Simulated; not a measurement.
# CH2 on Ag(100), ontop start, 2x2 cell: work function, bands and core levels, part 2 of 4

Aim: how the adsorbate changes the work function, the valence spectrum and the core levels in CH2 on Ag(100), ontop start, 2x2 cell. Spin–orbit coupling is left out of the bands throughout.

DFT, PBE, plane-wave PAW, scalar-relativistic; PAW set soft_1.

So far, work function, upper face (eV): step 2 (the clean face) 4.20; step 3 (relaxing the atoms) 4.36.

**4. Bands by layer**

The main run: bands along the zone's path, each state's share in the top and middle regions, the DOS and the planar potential. The cell holds 4 small cells, so the bands are unfolded.

File input.yaml:

```yaml
crystal:
  lattice:
    - [5.8689862838, 0.0, 0.0]
    - [0.0, 5.8689862838, 0.0]
    - [0.0, 0.0, 25.87]
  atoms:
    - { symbol: H, position: [0.1562390833, 0.0, 0.7129537143] }
    - { symbol: H, position: [0.846204452, 0.0, 0.7131102161] }
    - { symbol: C, position: [0.0009904974, 0.0, 0.6893365781] }
    - { symbol: Ag, position: [-8.65817e-05, 0.0, 0.6109658565] }
    - { symbol: Ag, position: [0.4999347562, 0.0, 0.6069063094] }
    - { symbol: Ag, position: [8.07981e-05, 0.5, 0.6141575797] }
    - { symbol: Ag, position: [0.5000582463, 0.5, 0.6075538341] }
    - { symbol: Ag, position: [0.2466769276, 0.250731862, 0.5305512499] }
    - { symbol: Ag, position: [0.7533429631, 0.2507047234, 0.5305636567] }
    - { symbol: Ag, position: [0.2466769276, 0.749268138, 0.5305512499] }
    - { symbol: Ag, position: [0.7533429631, 0.7492952766, 0.5305636567] }
    - { symbol: Ag, position: [0.0, 0.0, 0.450328566] }
    - { symbol: Ag, position: [0.5, 0.0, 0.450328566] }
    - { symbol: Ag, position: [0.0, 0.5, 0.450328566] }
    - { symbol: Ag, position: [0.5, 0.5, 0.450328566] }
    - { symbol: Ag, position: [0.25, 0.25, 0.37011983] }
    - { symbol: Ag, position: [0.75, 0.25, 0.37011983] }
    - { symbol: Ag, position: [0.25, 0.75, 0.37011983] }
    - { symbol: Ag, position: [0.75, 0.75, 0.37011983] }
    - { symbol: Ag, position: [0.0, 0.0, 0.289911094] }
    - { symbol: Ag, position: [0.5, 0.0, 0.289911094] }
    - { symbol: Ag, position: [0.0, 0.5, 0.289911094] }
    - { symbol: Ag, position: [0.5, 0.5, 0.289911094] }
kpoints:
  mp_grid: { grid: [6, 6, 1] }
scf:
  occupations: { method: fermi_dirac, width: 0.05 }
  n_extra_bands: 26
hamiltonian:
  xc: pbe
  pseudopotentials: { kind: paw, paw: { folder: soft_1 } }
output:
  forces: true
  write_potential: true
  volumetric_format: []
  dos:
    projected:
      site_lists:
        adsorbate: [0, 1, 2]
        layer_1: [3, 4, 5, 6]
        layer_2: [7, 8, 9, 10]
        layer_3: [11, 12, 13, 14]
        other_layers: [15, 16, 17, 18, 19, 20, 21, 22]
    de: 0.05
    e_range: [-30, 12]
    method: { smearing: { sigma: 0.15, scheme: gaussian } }
  eigenstates:
    kpoints:
      - [0.0, 0.0, 0.0]
      - [-0.07142857, -0.07142857, 0.0]
      - [-0.14285714, -0.14285714, 0.0]
      - [-0.21428571, -0.21428571, 0.0]
      - [-0.28571429, -0.28571429, 0.0]
      - [-0.35714286, -0.35714286, 0.0]
      # [... 24 more points ...]
      - [0.0, -0.2, 0.0]
      - [0.0, -0.1, 0.0]
    e_range: [-8.0, 4.0]
    unfold:
      supercell_matrix: [[2, 0, 0], [0, 2, 0], [0, 0, 1]]
      layers:
        axis: 3
        edges: [0.135292, 0.429357, 0.429457, 0.568958, 0.569058, 0.867727]
efield:
  axis: 3
  dipole_correction: true
```

The run is started by

```sh
> dft run input.yaml --threads 8 --pin off --max-ram 40960MiB --backend cuda --events-out ev --progress --plain --runs-dir out
```

Numbers of over 12 decimals in the logs are rounded to 6 here.

What it wrote:

```text
[...]
Crystal: 23 atoms, lattice volume = 891.092 Å³
Basis set: ecut = 420 eV, 17355 PW (Γ), exchange–correlation on 80×80×360 points (8 copies of the dense FFT grid, shifted against one another)
Bands: 219, of which v1, the nominal top of the filled ones, is band 193 counted from 1 (192 counted from 0)
Symmetry: 2 space group operations
[...]
k-points: 16 of 36 (time reversal used)
[...]
SCF iter   1: F=—  HF=-152097.838214 eV  |F-HF|=—  |Δ(HF+E_count)|=         —  Δρ=5.25e-2  dr2=4.75e1  ethr=3.10e-3  p=0.000 e·Å  D=1.42e-6 V/Å  ΔV_dip=-0.00 eV  dr2_dipole=8.27e0  V_vac-E_F(+/−)=4.88/4.88 eV  ⟨swp⟩=6.1  Hψ=13283  notcnv=0  defer=89
[...]
SCF iter   6: F=—  HF=-152089.035048 eV  |F-HF|=—  |Δ(HF+E_count)|=   3.16e-3  Δρ=5.80e-4  dr2=4.68e-3  ethr=4.22e-5  p=-0.003 e·Å  D=-5.93e-4 V/Å  ΔV_dip=0.02 eV  dr2_dipole=1.49e-3  V_vac-E_F(+/−)=4.33/4.31 eV  ⟨swp⟩=2.1  Hψ=6084  notcnv=0  defer=250
[...]
SCF 1 converged in 12 iterations: F = -152089.039316 eV  dr2 = 4.20e-8
[...]
SCF converged after 12 iterations
[...]
```

It took 7.8 s on 1 × NVIDIA GB200 with 8 threads of Arm Neoverse V2, shared host; peak memory 4.4 GiB; 36 s of CPU time.

Numbers from this step:

```yaml
share_of_occupied_states_in_no_projected_shell: 0.0102 of the occupied states in the window
dos_at_the_fermi_level: 7.009 states/eV/cell
```

A(k,E), total over k along the path and E. Zero: Fermi level.

Values in eV⁻¹, 12 rows by 16 columns, each cell a mean:
```
1.3 1.2 0.5 0.4 0.7 0.5 0.1 0.3 0.7 0.9 1.2 1.4 1.0 0.9 1.6 1.1
1.0 0.7 0.7 0.5 0.6 0.7 0.9 0.8 0.7 0.4 0.8 0.2 0.6 1.8 1.8 1.3
0.4 0.9 0.7 0.6 0.4 0.7 0.9 0.8 0.4 0.7 1.4 1.1 2.3 2.2 0.9 0.3
0.2 0.8 0.8 0.7 0.7 0.6 0.3 0.5 0.7 0.6 1.0 3.6 2.7 0.9 0.3 0.2
0.3 0.4 1.0 0.8 0.7 0.6 0.7 0.6 0.6 0.6 1.4 1.0 0.3 0.3 0.2 0.3
0.7 0.5 1.0 1.1 1.0 1.0 1.1 1.0 0.7 0.9 1.4 0.4 0.4 0.4 0.5 0.7
8.9 7.5 4.2 3.5 4.0 5.7 6.5 6.0 4.9 5.3 5.0 4.9 4.6 5.2 7.4 8.9
5.2 6.6 9.3 9.9 9.3 9.0 8.8 9.0 9.5 8.8 7.2 7.1 7.4 8.4 6.8 5.2
2.9 3.8 6.4 9.0 9.0 6.7 5.8 6.5 7.9 8.6 9.2 9.5 9.2 6.0 3.7 2.9
7.6 7.8 6.8 5.6 5.8 6.1 5.5 5.7 5.7 5.3 4.7 4.4 5.2 6.8 7.8 7.6
1.9 1.1 0.5 0.4 1.2 2.0 2.4 2.2 1.8 1.1 1.2 1.2 0.7 0.6 1.1 1.9
0.2 0.1 0.1 0.1 0.2 0.6 1.1 0.8 0.2 0.1 0.1 0.1 0.1 0.1 0.1 0.2
```
Columns: k along the path (Å⁻¹) from 0 to 3.66; rows upwards: E (eV) from -7.7 to 3.07.

A(k,E), top over k along the path and E. Zero: Fermi level.

Ten even steps from '_' (0.02 eV⁻¹) to '@' (2.71 eV⁻¹), each cell a mean:
```
______..____________..______________..____............__..______::____
..__..________________..__________..______________________::__::____..
________..______________..........______________________::..::__..____
______..____________________________________..________::..::__..______
__________..____________..........________..__::....--::..__..________
________..__..____..____________________________----::....::__________
______....__..____________________........____......::....____..______
..________..______________......____________....::....______________..
________..________________________________..__..______________________
____________..__..____....________________....________________________
..________..__..__..______......______....__::______________________..
**++++::....::..::....::....::::..::::....--........__........--++****
++++**%%**++--====++**##%%@@@@@@%%##****##**####******++++++**##**++++
++++++++##@@@@%%%%%%##%%##########%%%%@@%%##**************####++++++++
::::----====##@@@@%%**++==========++##%%####**********##%%**==----::::
------====++**++++**++++==------==++**====++********####**++====------
====++****++++++++++++++++==========------================++****++====
++++====----::::::----==++++++++++++++====--------------------====++++
----::::::............::::::::::::::::::::::::::::::::::::::::::::----
______________________________________________________________________
______________________________________________________________________
______________________________________________________________________
```
Columns: k along the path (Å⁻¹) from 0 to 3.66; rows upwards: E (eV) from -7.7 to 3.07.

A(k,E), middle over k along the path and E. Zero: Fermi level.

Ten even steps from '0' (0.01 eV⁻¹) to '9' (5.15 eV⁻¹), each cell a mean:
```
00110000000000000000010000000000100
21100000000000000000000000000101012
01000000000000000000001000000010210
00000000000000000000001000000102000
00100000000000000000000100001120000
00000000000000000000000111112200000
00010000000000000000000112331000000
00000000000000000000000033100000000
00001000000000000000000100000000000
00000000000000000000000100000000000
00000000000000000000002000000000000
55311121111211211121121010011112355
78997533334466666444556666655668987
33445787666777777765443333433365433
11123334676544444568765444456732111
22223455555555556677789999864222222
22234579975332222223333333455443222
44577753345433333444433222346777544
66531000021244444323333333210113566
00000000001100000110000000000000000
00000000000011111000000000000000000
00000000000000000000000000000000000
```
Columns: k along the path (Å⁻¹) from 0 to 3.66; rows upwards: E (eV) from -7.7 to 3.07.

A(k,E), bottom over k along the path and E. Zero: Fermi level.

Ten even steps from '_' (0.02 eV⁻¹) to '@' (5.65 eV⁻¹), each cell a mean:
```
____....____________________________________..::::::::..________::____
::....____________________________________________________..__::__..::
__..____________________________________________________..__::__::..__
______..__________________________..________..________....::__::______
____..__________________..........____________..____........::________
______________________________________________..::::::..::..__________
______________________________________________..::::--::______________
__________..____________________________________::::__________________
________..____________________________________..______________________
____________..________________________________________________________
______________..__..______......____________::________________________
++++==::..............::..::::::..::::....::..________........::==++++
####%%@@##++------==****%%%%%%%%%%**++++******####************%%%%####
++++++++%%@@@@%%##****################****++++++++++++++++**##**++++++
....::::----++##%%%%##++++++++++++++##@@%%##****++++++**####==::::....
::::::::--==++++++****++++======++**##****##%%%%%%%%%%**==--::::::::::
----==++++**##%%%%**++==----------------------------==++****++++==----
++++++**++==--::::--====================--------------====++****++++++
----::..__________....::----------::::::::..::::::::..________..::----
____________________....__________....________________________________
________________________..........____________________________________
______________________________________________________________________
```
Columns: k along the path (Å⁻¹) from 0 to 3.66; rows upwards: E (eV) from -7.7 to 3.07.

Peaks of A(k,E) at the labelled points: for each region the eleven nearest the zero at most, each over 6 % of that point's highest, less those above the energy where the solved bands run out; weight and spread sum the levels within three half widths or 0.3 eV, so near peaks share levels. Peaks of the spectral function, the first 40 of 122 rows:

| point | weight on | E (eV) | A (1/eV) | weight near the peak | rms spread of levels (eV) |
| --- | --- | --- | --- | --- | --- |
| M | total | -5.86 | 10.25 | 5.228 | 0.119 |
| M | total | -5.34 | 10.53 | 4.441 | 0.107 |
| M | total | -4.58 | 5.8 | 2.031 | 0.075 |
| M | total | -3.72 | 6.814 | 2.954 | 0.132 |
| M | total | -3.38 | 7.406 | 2.876 | 0.107 |
| M | total | -3.02 | 13.45 | 5.871 | 0.15 |
| M | total | -2.72 | 12.42 | 7.466 | 0.181 |
| M | total | -2.54 | 8.907 | 4.958 | 0.098 |
| M | total | 2.26 | 5.879 | 1.959 | 0.026 |
| M | top | -4.58 | 1.648 | 0.613 | 0.084 |
| M | top | -3.72 | 1.897 | 0.851 | 0.138 |
| M | top | -3.5 | 1.351 | 1.122 | 0.195 |
| M | top | -3.26 | 1.539 | 1.038 | 0.192 |
| M | top | -3 | 1.895 | 0.839 | 0.131 |
| M | top | -2.54 | 3.175 | 0.959 | 0.023 |
| M | top | -2.02 | 0.361 | 0.064 | 0 |
| M | top | -0.7 | 0.46 | 0.25 | 0.109 |
| M | top | -0.56 | 0.493 | 0.258 | 0.118 |
| M | top | 1.04 | 0.555 | 0.166 | 0 |
| M | top | 2.26 | 0.652 | 0.212 | 0.026 |
| M | middle | -5.88 | 5.53 | 2.505 | 0.09 |
| M | middle | -5.34 | 2.59 | 1.13 | 0.127 |
| M | middle | -4.58 | 1.841 | 0.637 | 0.072 |
| M | middle | -3.7 | 1.639 | 0.786 | 0.135 |
| M | middle | -3.38 | 2.595 | 0.872 | 0.088 |
| M | middle | -3 | 5.957 | 3.873 | 0.163 |
| M | middle | -2.72 | 6.924 | 3.1 | 0.133 |
| M | middle | 2.26 | 2.601 | 0.87 | 0.026 |
| M | bottom | -5.78 | 3.772 | 1.948 | 0.122 |
| M | bottom | -5.34 | 4.896 | 2.015 | 0.102 |
| M | bottom | -4.58 | 2.307 | 0.781 | 0.07 |
| M | bottom | -3.72 | 3.29 | 1.33 | 0.118 |
| M | bottom | -3.36 | 3.545 | 1.715 | 0.155 |
| M | bottom | -3.02 | 5.678 | 3.119 | 0.177 |
| M | bottom | -2.74 | 4.554 | 2.959 | 0.195 |
| M | bottom | -2.52 | 4.009 | 2.031 | 0.115 |
| M | bottom | 2.26 | 2.622 | 0.876 | 0.026 |
| Γ | total | -5.18 | 5.7 | 2.365 | 0.12 |
| Γ | total | -4.82 | 5.367 | 2.158 | 0.104 |
| Γ | total | -4.48 | 8.374 | 3.181 | 0.1 |

The DOS has structure finer than the step of the table below, so its rows give means over 0.5 eV, whole bins alone (the curve runs from -13.6 to 5.47 eV). Peaks (eV: height): total -5.33: 63.6, -3.02: 80.3; Ag 4d -3.02: 78.2; Ag 5s -5.42: 6.47, -1.52: 3.68, -0.33: 4.71, 0.68: 3.85; C 2p -5.92: 3.08, -0.33: 1.45, 0.17: 1.49; Ag 5p* 1.48: 3.76, 2.88: 5.22, 4.88: 9.55.

* holds the states left over by the projection beside any projected weight of its own. Table of DOS by E, zero at the Fermi level; means over each step; values in states/eV/cell:

| E (eV) | total | Ag 4d | Ag 5s | C 2p | Ag 5p* | H 1s | C 2s |
| --- | --- | --- | --- | --- | --- | --- | --- |
| -12.5 | 0 | 0 | 0 | 0 | 0 | 0 | 0 |
| -12.0 | 1.02 | 0.0257 | 0.0292 | 0.0161 | 0.0182 | 0.342 | 0.586 |
| -11.5 | 2.98 | 0.0755 | 0.0855 | 0.0471 | 0.0537 | 1.00 | 1.72 |
| -11.0 | 0.00175 | 0 | 5.0e-5 | 2.8e-5 | 3.1e-5 | 5.9e-4 | 0.00101 |
| -10.5 | 0 | 0 | 0 | 0 | 0 | 0 | 0 |
| -10.0 | 0 | 0 | 0 | 0 | 0 | 0 | 0 |
| -9.5 | 0 | 0 | 0 | 0 | 0 | 0 | 0 |
| -9.0 | 0 | 0 | 0 | 0 | 0 | 0 | 0 |
| -8.5 | 0 | 0 | 0 | 0 | 0 | 0 | 0 |
| -8.0 | 0 | 0 | 0 | 0 | 0 | 0 | 0 |
| -7.5 | 0.0165 | 8.5e-5 | 0.0162 | 3.9e-5 | 8.7e-5 | 2.1e-5 | 5.8e-6 |
| -7.0 | 0.909 | 0.0101 | 0.889 | 0.00242 | 0.00597 | 0.00119 | 2.7e-4 |
| -6.5 | 1.75 | 0.132 | 1.58 | 0.0167 | 0.0165 | 0.00722 | 2.9e-4 |
| -6.0 | 20.7 | 13.5 | 4.50 | 1.72 | 0.131 | 0.890 | 8.7e-4 |
| -5.5 | 54.9 | 47.4 | 6.03 | 0.861 | 0.281 | 0.332 | 0.00564 |
| -5.0 | 55.3 | 51.2 | 3.09 | 0.492 | 0.403 | 0.156 | 0.00671 |
| -4.5 | 67.4 | 64.6 | 1.99 | 0.303 | 0.423 | 0.102 | 0.00607 |
| -4.0 | 68.5 | 65.5 | 2.08 | 0.303 | 0.492 | 0.106 | 0.00725 |
| -3.5 | 72.7 | 70.5 | 1.48 | 0.221 | 0.331 | 0.0915 | 0.00670 |
| -3.0 | 68.4 | 66.3 | 1.72 | 0.123 | 0.184 | 0.0455 | 0.00390 |
| -2.5 | 11.0 | 8.69 | 2.05 | 0.143 | 0.0948 | 0.0129 | 0.00742 |
| -2.0 | 4.91 | 1.97 | 2.47 | 0.264 | 0.167 | 0.0137 | 0.0248 |
| -1.5 | 6.13 | 1.89 | 3.40 | 0.406 | 0.384 | 0.0164 | 0.0456 |
| -1.0 | 4.83 | 1.14 | 2.77 | 0.441 | 0.417 | 0.0126 | 0.0564 |
| -0.5 | 6.77 | 1.20 | 3.54 | 0.983 | 0.974 | 0.0122 | 0.0673 |
| 0.0 | 7.08 | 1.03 | 3.45 | 1.21 | 1.33 | 0.00892 | 0.0565 |
| 0.5 | 6.34 | 0.699 | 3.06 | 0.842 | 1.69 | 0.0108 | 0.0430 |
| 1.0 | 6.18 | 0.523 | 3.18 | 0.417 | 2.00 | 0.0153 | 0.0457 |
| 1.5 | 7.18 | 0.515 | 3.13 | 0.235 | 3.22 | 0.0266 | 0.0476 |
| 2.0 | 6.15 | 0.310 | 2.38 | 0.111 | 3.27 | 0.0418 | 0.0349 |
| 2.5 | 6.25 | 0.296 | 2.51 | 0.0785 | 3.28 | 0.0463 | 0.0343 |
| 3.0 | 8.06 | 0.337 | 3.05 | 0.0527 | 4.53 | 0.0592 | 0.0370 |
| 3.5 | 7.04 | 0.246 | 2.83 | 0.0421 | 3.82 | 0.0639 | 0.0281 |
| 4.0 | 8.50 | 0.196 | 2.29 | 0.0373 | 5.70 | 0.190 | 0.0838 |
| 4.5 | 8.60 | 0.192 | 1.74 | 0.0498 | 6.39 | 0.163 | 0.0617 |
| 5.0 | 11.0 | 0.190 | 1.77 | 0.0760 | 8.69 | 0.235 | 0.0588 |

This run's widths, added to any smearing of the DOS itself: Gaussian 0.35 eV, Lorentzian 0.1 eV plus 0.08 an eV of depth. The intensity by binding energy, zero at the Fermi level; values in % of the maximum within 13 eV:

| binding energy (eV) | 21.2 eV | 100 eV | 1486.7 eV | 5414.7 eV |
| --- | --- | --- | --- | --- |
| -1.0 | 0.920 | 1.04 | 0.879 | 0.933 |
| -0.5 | 1.26 | 1.53 | 1.15 | 1.27 |
| 0.0 | 4.28 | 7.68 | 2.72 | 4.14 |
| 0.5 | 6.78 | 12.4 | 4.31 | 6.70 |
| 1.0 | 6.03 | 9.62 | 4.94 | 6.88 |
| 1.5 | 8.09 | 11.4 | 7.28 | 9.42 |
| 2.0 | 11.3 | 13.5 | 10.8 | 12.4 |
| 2.5 | 29.7 | 30.7 | 29.6 | 30.7 |
| 3.0 | 86.3 | 85.7 | 86.8 | 87.2 |
| 3.5 | 99.9 | 99.9 | 99.9 | 99.9 |
| 4.0 | 95.7 | 95.9 | 95.5 | 95.8 |
| 4.5 | 88.8 | 88.6 | 88.7 | 89.4 |
| 5.0 | 75.1 | 76.2 | 74.3 | 75.8 |
| 5.5 | 60.9 | 63.6 | 58.9 | 61.3 |
| 6.0 | 31.7 | 35.6 | 28.4 | 30.5 |
| 6.5 | 10.8 | 12.4 | 9.87 | 11.1 |
| 7.0 | 4.97 | 5.72 | 4.75 | 5.39 |
| 7.5 | 2.99 | 3.42 | 2.87 | 3.13 |
| 8.0 | 2.04 | 2.40 | 1.97 | 2.09 |
| 8.5 | 1.49 | 1.88 | 1.45 | 1.52 |
| 9.0 | 1.15 | 1.63 | 1.12 | 1.17 |
| 9.5 | 0.914 | 1.59 | 0.901 | 0.940 |
| 10.0 | 0.746 | 1.83 | 0.749 | 0.780 |
| 10.5 | 0.621 | 2.65 | 0.651 | 0.679 |
| 11.0 | 0.526 | 5.20 | 0.622 | 0.654 |
| 11.5 | - | 10.2 | 0.671 | 0.714 |
| 12.0 | - | 8.50 | 0.574 | 0.609 |
| 12.5 | - | 3.79 | 0.416 | 0.437 |
| 13.0 | - | 1.89 | 0.333 | 0.348 |
| 13.5 | - | 1.15 | 0.284 | 0.295 |

Maxima picked by a test of local sharpness, so broad peaks and shoulders can be missing; peaks within 0.45 eV of a curve's cut are left out. Valence peaks, by row:

| photon energy (eV) | binding energy (eV) | height (% of the maximum within 13 eV) | main shell | its share (%) |
| --- | --- | --- | --- | --- |
| 21.2 | 3.45 | 100 | Ag 4d | 99 |
| 21.2 | 0.35 | 7.198 | Ag 4d | 49.49 |
| 100 | 11.65 | 10.89 | C 2s | 88.21 |
| 100 | 3.5 | 100 | Ag 4d | 97.27 |
| 100 | 0.35 | 13.51 | C 2p | 54.35 |
| 1487 | 3.45 | 100 | Ag 4d | 99.67 |
| 5415 | 3.45 | 100 | Ag 4d | 98.47 |
| 5415 | 0.4 | 6.905 | Ag 4d | 50.94 |

(Continued in part 3 of 4.)

[Logs are printed without paths, hosts, clocks, repeated set-up lines and the standing remarks that a program may print on its own settings, such as how far it seeks lower states.]

[Hosts, paths, dates, database ids (printed as entryN), source tags and the programs' standing remarks are cut or masked in the printed files.]

[Maps of the electrostatic potential energy from the program leave out the sawtooth potential of an applied field or a dipole correction, so their vacuum need not be flat; work functions include it.]
